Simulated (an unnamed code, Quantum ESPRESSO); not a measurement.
**BP (001), zinc blende: biaxial strain and the free axis**

A thin film takes the in-plane lattice of its substrate and is free along the normal. How do the free axis and the stress follow the misfit? The strained cell has c along the film normal; unstrained it is a = 3.1963 Å, b = 3.1963 Å, c = 4.5202 Å, α = 90.00°, β = 90.00°, γ = 90.00°, with 4 atoms.

Calculated with Quantum ESPRESSO 7.5, PBEsol, GBRV 1.5 ultrasoft potentials, cutoff 680 eV, Fermi–Dirac smearing 0.02 eV, k-mesh 9×9×6, no spin polarisation, no spin-orbit coupling.

Relaxed positions at 0 %:

```
atom       x       y       z
   P  0.5000  0.0000  0.7500
   P  0.0000  0.5000  0.2500
   B  0.0000  0.0000  0.0000
   B  0.5000  0.5000  0.5000
```

| ε∥ (%) | a (Å) | c (Å) | ε⊥ (%) | σ (GPa, tension positive) |
| --- | --- | --- | --- | --- |
| −3 | 3.1004 | 4.5833 | 1.395 | −13.00 |
| −2 | 3.1324 | 4.5622 | 0.929 | −8.38 |
| −1 | 3.1643 | 4.5412 | 0.464 | −4.05 |
| 0 | 3.1963 | 4.5202 | 0.000 | −0.02 |
| 1 | 3.2283 | 4.4991 | −0.469 | 3.75 |
| 3 | 3.2922 | 4.4566 | −1.409 | 10.51 |

**Question.** A film of this kind shows the reflection with d = c/4 at 2θ = 86.959° (Cu Kα1, λ = 1.5406 Å). What are its in-plane strain and stress?

Least squares with y = y0 + y1 ε + y2 ε² (ε in %) gives ε⊥ = −0.001 + (−0.4671) ε + (−0.0007) ε² and σ = −0.01 + (3.915) ε + (−0.137) ε² GPa. The linear terms put the ratio of free to applied strain at −0.467 and the biaxial modulus at 392 GPa.

Bragg's law gives c = 4λ/(2 sin θ) = 4.4779 Å, so ε⊥ = −0.938 %. Solving the quadratic for the root near zero gives ε∥ = 2.00 % and σ = 7.27 GPa. The run was made at +2 % and its stress is 7.25 GPa.

For a cubic crystal strained in (001), ε⊥/ε∥ = −R with R = 2C12/C11, the modulus is C11 + C12 − 2C12²/C11 = C11(1 + R/2 − R²/2), so C11 = 348 GPa and C12 = 81 GPa.

The negative ε² term means that the crystal stiffens in compression and softens in tension.

The same fit over all rows at other levels or in other programs gives the strain ratio = −0.468 with PBEsol (unnamed code).

Wall times in the study that this comes from, which may hold more runs than are used here (PBEsol, BP), on shared hosts:

| program | run | atoms | k-mesh | cutoff | hardware | runs | wall time |
| --- | --- | --- | --- | --- | --- | --- | --- |
| unnamed code | cell relaxation | 2 | 10×10×10 | 600 eV | 8 threads of Arm Neoverse N1 | 1 | 2.1 s |
| unnamed code | cell relaxation and bands | 4 | 9×9×6 | 600 eV | 8 threads of Arm Neoverse N1 | 7 | 7.5 to 9.4 s each |

[Logs are printed without paths, hosts, clocks, repeated set-up lines and the standing remarks that a program may print on its own settings, such as how far it seeks lower states.]
